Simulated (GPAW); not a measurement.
**Screening of a field by alpha-In2Te3 ferroelectric layer monolayer**

Wanted: the out-of-plane polarisability of alpha-In2Te3 ferroelectric layer monolayer.

Calculated with GPAW 26.7.0; GPAW, PAW setups; layer in a repeated cell with vacuum, relaxation of atoms and in-plane cell, in the first sound run; inputs show where later runs differ.

**1. Starting point**

The cell holds 5 atoms: 3 Te and 2 In. Its edges and angles: a = 4.400 Å, b = 4.400 Å, c = 21.352 Å, α = 90.0°, β = 90.0°, γ = 120.0°. Vacuum lies along c.

**2. Relaxation**

The atoms are relaxed first, since the surface dipole, and with it the work function, follows the positions of the outer layers.

Contents of run.py:

```python
import json
import numpy as np
from ase import Atoms
from ase.filters import FrechetCellFilter
from ase.optimize import BFGS
from gpaw import GPAW, PW

slab = Atoms(
    ['Te', 'In', 'Te', 'In', 'Te'],
    positions=[
        [0.00000, 0.00000, 7.00000],
        [-0.00000, 2.54034, 8.43981],
        [-0.00000, 2.54034, 11.23981],
        [2.20000, 1.27017, 13.10238],
        [0.00000, 0.00000, 14.35238]],
    cell=[[4.4, 0.0, 0.0], [-2.2, 3.81051, 0.0], [0.0, 0.0, 21.3524]],
    pbc=[True, True, True])

slab.calc = GPAW(mode=PW(600), xc='PBE', kpts={'size': (9, 9, 1), 'gamma': True},
                 occupations={'name': 'fermi-dirac', 'width': 0.05}, nbands='160%',
                 convergence={'density': 1e-05}, maxiter=200,
                 symmetry={'tolerance': 1e-3}, txt='slab.txt')
result = {}
# The in-plane cell is free; stress needs a cell that repeats along all three vectors
path = []
opt = BFGS(FrechetCellFilter(slab, mask=[1, 1, 0, 0, 0, 1]), maxstep=0.2)
opt.attach(lambda: path.append((slab.get_potential_energy(), slab.positions.tolist(), slab.get_forces().tolist())))
result['relaxed'] = bool(opt.run(fmax=0.02, steps=45))
result['path'] = path
result['cell'] = slab.cell.tolist()
print('in-plane lattice', slab.cell.cellpar().round(4)[[0, 1, 5]])
energy = slab.get_potential_energy()
fermi = slab.calc.get_fermi_level()
v = slab.calc.get_electrostatic_potential().mean((0, 1)) - fermi
n = slab.calc.get_pseudo_density().mean((0, 1))
L = slab.cell[2, 2]
z = np.arange(len(v)) * L / len(v)
low, high = slab.positions[:, 2].min(), slab.positions[:, 2].max()
below, above = np.interp([low - 4.8, high + 4.8], z, v)
slopes = [np.interp(x, z, np.gradient(v, z)) for x in (low - 4.8, high + 4.8)]
eps = np.array([[slab.calc.get_eigenvalues(k, s) for k in range(len(slab.calc.get_ibz_k_points()))]
                for s in range(slab.calc.get_number_of_spins())]) - fermi
top, bottom = eps[eps < 0].max(), eps[eps > 0].min()
dipole = slab.get_dipole_moment()[2]
print(f'energy {energy:.4f} eV, Fermi level {fermi:.4f} eV, dipole {dipole:.5f} e A')
print(f'potential 4.8 A off the faces, from the Fermi level: lower {below:.4f} eV, upper {above:.4f} eV')
print(f'slope of the potential there: lower {slopes[0]:.5f}, upper {slopes[1]:.5f} eV/A')
print(f'nearest levels on the mesh: {top:.4f} and {bottom:.4f} eV')
print('magnetic moment', round(slab.get_magnetic_moment(), 3))
result.update(energy=energy, fermi=fermi, dipole=dipole, below=below, above=above, slopes=slopes, edges=[top, bottom],
              z=z.tolist(), v=v.tolist(), n=n.tolist(), positions=slab.positions.tolist(),
              forces=slab.get_forces(apply_constraint=False).tolist(), moments=slab.get_magnetic_moments().tolist())
json.dump(result, open('result.json', 'w'))
```

Launch:

```bash
OMP_NUM_THREADS=1 OPENBLAS_NUM_THREADS=1 python run.py
```

Output:

```text
Step          Energy          fmax
BFGS:    0      -16.408902        1.074203
BFGS:    1      -16.442738        0.923212
BFGS:    2      -16.541888        0.154366
BFGS:    3      -16.542768        0.137529
BFGS:    4      -16.546744        0.047508
BFGS:    5      -16.546819        0.041098
BFGS:    6      -16.547152        0.029572
BFGS:    7      -16.547206        0.018027
in-plane lattice [  4.3893   4.3893 120.    ]
energy -16.5472 eV, Fermi level -0.0979 eV, dipole -0.14346 e A
potential 4.8 A off the faces, from the Fermi level: lower 4.5751 eV, upper 4.8919 eV
slope of the potential there: lower -0.07251, upper -0.07226 eV/A
nearest levels on the mesh: -0.3923 and 0.2699 eV
magnetic moment 0.0
```

Run time: 9.1 min. Hardware: 1 thread of Intel Xeon Platinum 8488C (Sapphire Rapids), shared host; peak memory 0.53 GiB.

Numbers from this step:

```yaml
dipole_along_the_normal: -0.1435 e·Å
levels_nearest_the_fermi_level_on_the_mesh: -0.3923, 0.2699 eV from the Fermi level
```

The electrostatic potential energy of an electron (without an applied field's), less the Fermi level, planar mean by z:

| z (Å) | electrostatic potential energy of an electron (without an applied field's), less the Fermi level, planar mean (eV) |
| --- | --- |
| 0.0 | 4.74 |
| 0.5 | 4.70 |
| 1.0 | 4.67 |
| 1.5 | 4.63 |
| 2.0 | 4.59 |
| 2.5 | 4.56 |
| 3.0 | 4.52 |
| 3.5 | 4.48 |
| 4.0 | 4.44 |
| 4.5 | 4.38 |
| 5.0 | 4.24 |
| 5.5 | 3.78 |
| 6.0 | 2.09 |
| 6.5 | -3.64 |
| 7.0 | -12.8 |
| 7.5 | -9.01 |
| 8.0 | -7.71 |
| 8.5 | -10.5 |
| 9.0 | -3.07 |
| 9.5 | 1.74 |
| 10.0 | 2.47 |
| 10.5 | -1.17 |
| 11.0 | -10.1 |
| 11.5 | -8.34 |
| 12.0 | -1.93 |
| 12.5 | -4.54 |
| 13.0 | -10.1 |
| 13.5 | -5.48 |
| 14.0 | -7.23 |
| 14.5 | -12.0 |
| 15.0 | -3.24 |
| 15.5 | 2.75 |
| 16.0 | 4.50 |
| 16.5 | 4.93 |
| 17.0 | 5.01 |
| 17.5 | 5.01 |
| 18.0 | 4.98 |
| 18.5 | 4.95 |
| 19.0 | 4.91 |
| 19.5 | 4.87 |
| 20.0 | 4.84 |
| 20.5 | 4.80 |
| 21.0 | 4.77 |

The pseudo valence density, planar mean by z:

| z (Å) | pseudo valence density, planar mean (e/Å³) |
| --- | --- |
| 3.0 | 2.2e-5 |
| 3.5 | 9.1e-5 |
| 4.0 | 3.7e-4 |
| 4.5 | 0.00150 |
| 5.0 | 0.00608 |
| 5.5 | 0.0241 |
| 6.0 | 0.0854 |
| 6.5 | 0.197 |
| 7.0 | 0.0936 |
| 7.5 | 0.276 |
| 8.0 | 0.458 |
| 8.5 | 0.795 |
| 9.0 | 0.237 |
| 9.5 | 0.0840 |
| 10.0 | 0.0910 |
| 10.5 | 0.175 |
| 11.0 | 0.123 |
| 11.5 | 0.186 |
| 12.0 | 0.223 |
| 12.5 | 0.338 |
| 13.0 | 0.834 |
| 13.5 | 0.378 |
| 14.0 | 0.265 |
| 14.5 | 0.0898 |
| 15.0 | 0.195 |
| 15.5 | 0.0905 |
| 16.0 | 0.0261 |
| 16.5 | 0.00674 |
| 17.0 | 0.00171 |
| 17.5 | 4.4e-4 |
| 18.0 | 1.1e-4 |
| 18.5 | 2.8e-5 |

The relaxation lowered the energy of the cell by 0.138 eV (energies extrapolated to zero smearing; the optimiser's log prints free energies). The largest force left on a free atom is 0.018 eV/Å.

**3. The slab's potential**

The work function is the vacuum plateau of the electrostatic potential less the Fermi level; a dipole layer lets the two faces have plateaus of their own.

This step: GPAW, PAW setups; slab in vacuum (GPAW 26.7.0).

run.py: that of step 2 with these lines changed.

```diff
@@ -3,4 +3,2 @@
 from ase import Atoms
-from ase.filters import FrechetCellFilter
-from ase.optimize import BFGS
 from gpaw import GPAW, PW
@@ -10,23 +8,16 @@
     positions=[
-        [0.00000, 0.00000, 7.00000],
-        [-0.00000, 2.54034, 8.43981],
-        [-0.00000, 2.54034, 11.23981],
-        [2.20000, 1.27017, 13.10238],
-        [0.00000, 0.00000, 14.35238]],
-    cell=[[4.4, 0.0, 0.0], [-2.2, 3.81051, 0.0], [0.0, 0.0, 21.3524]],
-    pbc=[True, True, True])
+        [0.00000, -0.00000, 7.00000],
+        [-0.00000, 2.53417, 8.36187],
+        [-0.00000, 2.53417, 11.11619],
+        [2.19466, 1.26708, 12.91231],
+        [-0.00000, -0.00000, 14.37796]],
+    cell=[[4.38931, 0.0, 0.0], [-2.19466, 3.80125, 0.0], [0.0, 0.0, 21.378]],
+    pbc=[True, True, False])
 
-slab.calc = GPAW(mode=PW(600), xc='PBE', kpts={'size': (9, 9, 1), 'gamma': True},
+slab.calc = GPAW(mode=PW(400), xc='PBE', kpts={'size': (9, 9, 1), 'gamma': True},
                  occupations={'name': 'fermi-dirac', 'width': 0.05}, nbands='160%',
                  convergence={'density': 1e-05}, maxiter=200,
+                 poissonsolver={'dipolelayer': 'xy'},
                  symmetry={'tolerance': 1e-3}, txt='slab.txt')
 result = {}
-# The in-plane cell is free; stress needs a cell that repeats along all three vectors
-path = []
-opt = BFGS(FrechetCellFilter(slab, mask=[1, 1, 0, 0, 0, 1]), maxstep=0.2)
-opt.attach(lambda: path.append((slab.get_potential_energy(), slab.positions.tolist(), slab.get_forces().tolist())))
-result['relaxed'] = bool(opt.run(fmax=0.02, steps=45))
-result['path'] = path
-result['cell'] = slab.cell.tolist()
-print('in-plane lattice', slab.cell.cellpar().round(4)[[0, 1, 5]])
 energy = slab.get_potential_energy()
```

Output:

```text
energy -16.2237 eV, Fermi level -0.1029 eV, dipole -0.07923 e A
potential 4.8 A off the faces, from the Fermi level: lower 4.3082 eV, upper 5.1579 eV
slope of the potential there: lower -0.00014, upper 0.00017 eV/A
nearest levels on the mesh: -0.3830 and 0.2593 eV
magnetic moment 0.0
```

It took 69 s on 1 thread; peak memory 0.26 GiB.

Numbers from this step:

```yaml
dipole_along_the_normal: -0.07923 e·Å
levels_nearest_the_fermi_level_on_the_mesh: -0.3830, 0.2593 eV from the Fermi level
upper_work_function: 5.158 eV
lower_work_function: 4.308 eV
upper_ionisation_energy: 5.541 eV
```

Table of electrostatic potential energy of an electron (without an applied field's), less the Fermi level, planar mean by z:

z (Å), electrostatic potential energy of an electron (without an applied field's), less the Fermi level, planar mean (eV) and a bar from the least value:
```
      0.0        4.7 #############################
      0.5        4.3 #############################
      1.0        4.3 #############################
      1.5        4.3 #############################
      2.0        4.3 #############################
      2.5        4.3 #############################
      3.0        4.3 #############################
      3.5        4.3 #############################
      4.0        4.3 #############################
      4.5        4.3 #############################
      5.0        4.1 ############################
      5.5        3.6 ###########################
      6.0        1.6 ########################
      6.5       -5.1 #############
      7.0      -13.1 
      7.5       -8.1 ########
      8.0       -8.4 ########
      8.5       -9.9 #####
      9.0       -2.0 ##################
      9.5        2.1 #########################
     10.0        2.2 #########################
     10.5       -2.3 ##################
     11.0      -11.0 ####
     11.5       -7.0 ##########
     12.0       -1.7 ###################
     12.5       -5.6 ############
     13.0       -9.9 #####
     13.5       -5.0 #############
     14.0       -8.3 ########
     14.5      -11.2 ###
     15.0       -1.9 ##################
     15.5        3.2 ###########################
     16.0        4.7 #############################
     16.5        5.0 ##############################
     17.0        5.1 ##############################
     17.5        5.2 ##############################
     18.0        5.2 ##############################
     18.5        5.2 ##############################
     19.0        5.2 ##############################
     19.5        5.2 ##############################
     20.0        5.2 ##############################
     20.5        5.2 ##############################
     21.0        5.1 ##############################
```

Pseudo valence density, planar mean against z:

z (Å), pseudo valence density, planar mean (e/Å³) and a bar:
```
      3.0      0.000 
      3.5      0.000 
      4.0      0.000 
      4.5      0.002 
      5.0      0.008 
      5.5      0.030 #
      6.0      0.101 ####
      6.5      0.193 #######
      7.0      0.104 ####
      7.5      0.301 ###########
      8.0      0.534 ####################
      8.5      0.719 ###########################
      9.0      0.191 #######
      9.5      0.080 ###
     10.0      0.099 ####
     10.5      0.186 #######
     11.0      0.107 ####
     11.5      0.212 ########
     12.0      0.220 ########
     12.5      0.417 ################
     13.0      0.788 ##############################
     13.5      0.350 #############
     14.0      0.232 #########
     14.5      0.107 ####
     15.0      0.188 #######
     15.5      0.077 ###
     16.0      0.021 #
     16.5      0.005 
     17.0      0.001 
     17.5      0.000 
     18.0      0.000 
     18.5      0.000
```

The layer is gapped, so the Fermi level lies somewhere inside the gap, set by smearing and numerics, and these work functions are no property of the material; the band edges below the vacuum level are. The potential is flat to 1.7e-4 eV/Å where it is read, so the vacuum is wide enough.

**4. Field on**

A uniform field along the normal polarises the slab; the atoms stay fixed, so this is the electronic response alone.

run.py: that of step 3 with these lines changed.

```diff
@@ -4,2 +4,3 @@
 from gpaw import GPAW, PW
+from gpaw.external import ConstantElectricField
 
@@ -20,2 +21,3 @@
                  poissonsolver={'dipolelayer': 'xy'},
+                 external=ConstantElectricField(-0.2, [0, 0, 1]),
                  symmetry={'tolerance': 1e-3}, txt='slab.txt')
```

Output:

```text
energy -16.2571 eV, Fermi level -0.1060 eV, dipole -0.25506 e A
potential 4.8 A off the faces, from the Fermi level: lower 3.3565 eV, upper 6.1225 eV
slope of the potential there: lower -0.00007, upper 0.00028 eV/A
nearest levels on the mesh: -0.4031 and 0.2845 eV
magnetic moment 0.0
```

The job ended after 2.8 min (1 thread; peak memory 0.44 GiB).

This step gave:

```
dipole along the normal                                         : -0.2551 e·Å
levels nearest the Fermi level on the mesh                      : -0.4031, 0.2845 eV from the Fermi level
potential below the slab, the applied field's own ramp left out : 3.357 eV from the Fermi level
potential above the slab, the applied field's own ramp left out : 6.123 eV from the Fermi level
```

The electrostatic potential energy of an electron (without an applied field's), less the Fermi level, planar mean oscillates, so the rows of the table below give means over windows of 1 Å about each position, cut where the curve ends. Its maxima inside the range that stand out by 2 % of the span (Å: eV): 7.7: -7.34, 9.8: 2.44, 12.1: -1.43, 13.6: -4.16, 20.4: 6.12. Its minima: 7.1: -14.0, 8.3: -11.3, 11.1: -11.6, 12.9: -9.72, 14.3: -11.5.

Electrostatic potential energy of an electron (without an applied field's), less the Fermi level, planar mean against z; means over each step:

z (Å), electrostatic potential energy of an electron (without an applied field's), less the Fermi level, planar mean (eV) and a bar from the least value:
```
        0        3.9 ##########################
        1        3.4 #########################
        2        3.4 #########################
        3        3.4 #########################
        4        3.3 #########################
        5        3.1 #########################
        6       -0.1 ###################
        7      -11.2 
        8       -9.2 ###
        9       -3.1 ##############
       10        1.3 ######################
       11       -8.4 #####
       12       -3.1 ##############
       13       -7.6 ######
       14       -7.8 ######
       15       -2.0 ################
       16        5.4 #############################
       17        6.1 ##############################
       18        6.1 ##############################
       19        6.1 ##############################
       20        6.1 ##############################
       21        5.9 ##############################
```

The dipole is now -0.255 e Å, against -0.079 in the run without a field.

**5. In a field**

run.py: that of step 4 with these lines changed.

```diff
@@ -21,3 +21,3 @@
                  poissonsolver={'dipolelayer': 'xy'},
-                 external=ConstantElectricField(-0.2, [0, 0, 1]),
+                 external=ConstantElectricField(-0.1, [0, 0, 1]),
                  symmetry={'tolerance': 1e-3}, txt='slab.txt')
```

Output:

```text
energy -16.2360 eV, Fermi level -0.1036 eV, dipole -0.16669 e A
potential 4.8 A off the faces, from the Fermi level: lower 3.8311 eV, upper 5.6387 eV
slope of the potential there: lower -0.00010, upper 0.00022 eV/A
nearest levels on the mesh: -0.3935 and 0.2720 eV
magnetic moment 0.0
```

Wall time 2.7 min (1 thread); peak memory 0.44 GiB.

Numbers from this step:

```
dipole along the normal                                         : -0.1667 e·Å
levels nearest the Fermi level on the mesh                      : -0.3935, 0.2720 eV from the Fermi level
potential below the slab, the applied field's own ramp left out : 3.831 eV from the Fermi level
potential above the slab, the applied field's own ramp left out : 5.639 eV from the Fermi level
```

The electrostatic potential energy of an electron (without an applied field's), less the Fermi level, planar mean oscillates, so the rows of the table below give means over windows of 1 Å about each position, cut where the curve ends. Its maxima inside the range that stand out by 2 % of the span (Å: eV): 7.7: -7.06, 9.8: 2.52, 12.1: -1.57, 13.6: -4.44, 20.0: 5.64. Its minima: 7.1: -13.6, 8.3: -11.1, 11.1: -11.6, 12.9: -9.93, 14.3: -11.8.

Electrostatic potential energy of an electron (without an applied field's), less the Fermi level, planar mean against z; means over each step:

z (Å), electrostatic potential energy of an electron (without an applied field's), less the Fermi level, planar mean (eV) and a bar from the least value:
```
        0        4.2 ###########################
        1        3.8 ###########################
        2        3.8 ###########################
        3        3.8 ###########################
        4        3.8 ###########################
        5        3.6 ##########################
        6        0.4 ####################
        7      -10.9 
        8       -9.0 ###
        9       -3.0 ##############
       10        1.4 ######################
       11       -8.4 ####
       12       -3.2 ##############
       13       -7.8 ######
       14       -8.1 #####
       15       -2.4 ###############
       16        4.9 #############################
       17        5.6 ##############################
       18        5.6 ##############################
       19        5.6 ##############################
       20        5.6 ##############################
       21        5.5 ##############################
```

The dipole is now -0.167 e Å, against -0.079 in the run without a field.

**6. In a field**

run.py: that of step 5 with these lines changed.

```diff
@@ -21,3 +21,3 @@
                  poissonsolver={'dipolelayer': 'xy'},
-                 external=ConstantElectricField(-0.1, [0, 0, 1]),
+                 external=ConstantElectricField(-0.05, [0, 0, 1]),
                  symmetry={'tolerance': 1e-3}, txt='slab.txt')
```

Output:

```text
energy -16.2288 eV, Fermi level -0.1030 eV, dipole -0.12254 e A
potential 4.8 A off the faces, from the Fermi level: lower 4.0693 eV, upper 5.3981 eV
slope of the potential there: lower -0.00012, upper 0.00020 eV/A
nearest levels on the mesh: -0.3884 and 0.2656 eV
magnetic moment 0.0
```

Run time: 2.7 min. Hardware: 1 thread; peak memory 0.44 GiB.

The electrostatic potential energy of an electron (without an applied field's), less the Fermi level, planar mean oscillates, so the rows of the table below give means over windows of 2.14 Å about each position, cut where the curve ends. Its maxima inside the range that stand out by 2 % of the span (Å: eV): 7.7: -6.92, 9.8: 2.57, 12.1: -1.63, 13.6: -4.57, 20.4: 5.40. Its minima: 7.1: -13.4, 8.3: -11.0, 11.1: -11.6, 12.9: -10.0, 14.3: -12.0.

Electrostatic potential energy of an electron (without an applied field's), less the Fermi level, planar mean against z; means over each step:

| z (Å) | electrostatic potential energy of an electron (without an applied field's), less the Fermi level, planar mean (eV) |
| --- | --- |
| 1.07 | 4.13 |
| 3.21 | 4.07 |
| 5.35 | 2.65 |
| 7.49 | -9.58 |
| 9.63 | -0.780 |
| 11.77 | -6.36 |
| 13.91 | -7.81 |
| 16.05 | 4.04 |
| 18.19 | 5.39 |
| 20.33 | 5.37 |

**7. In a field**

run.py: that of step 6 with these lines changed.

```diff
@@ -21,3 +21,3 @@
                  poissonsolver={'dipolelayer': 'xy'},
-                 external=ConstantElectricField(-0.05, [0, 0, 1]),
+                 external=ConstantElectricField(0.05, [0, 0, 1]),
                  symmetry={'tolerance': 1e-3}, txt='slab.txt')
```

Output:

```text
energy -16.2209 eV, Fermi level -0.1031 eV, dipole -0.03413 e A
potential 4.8 A off the faces, from the Fermi level: lower 4.5480 eV, upper 4.9180 eV
slope of the potential there: lower -0.00016, upper 0.00015 eV/A
nearest levels on the mesh: -0.3776 and 0.2531 eV
magnetic moment 0.0
```

Run time: 2.8 min. Hardware: 1 thread; peak memory 0.43 GiB.

**8. Field on**

run.py: that of step 7 with these lines changed.

```diff
@@ -21,3 +21,3 @@
                  poissonsolver={'dipolelayer': 'xy'},
-                 external=ConstantElectricField(0.05, [0, 0, 1]),
+                 external=ConstantElectricField(0.1, [0, 0, 1]),
                  symmetry={'tolerance': 1e-3}, txt='slab.txt')
```

Output:

```text
energy -16.2203 eV, Fermi level -0.1037 eV, dipole 0.01009 e A
potential 4.8 A off the faces, from the Fermi level: lower 4.7883 eV, upper 4.6788 eV
slope of the potential there: lower -0.00019, upper 0.00013 eV/A
nearest levels on the mesh: -0.3720 and 0.2467 eV
magnetic moment 0.0
```

Wall time 2.4 min (1 thread); peak memory 0.44 GiB.

The dipole is now 0.0101 e Å, against -0.079 in the run without a field.

(Part 1 of 2 ends here.)

[Logs are printed without paths, hosts, clocks, repeated set-up lines and the standing remarks that a program may print on its own settings, such as how far it seeks lower states.]

[Hosts, paths, dates, database ids (printed as entryN), source tags and the programs' standing remarks are cut or masked in the printed files.]
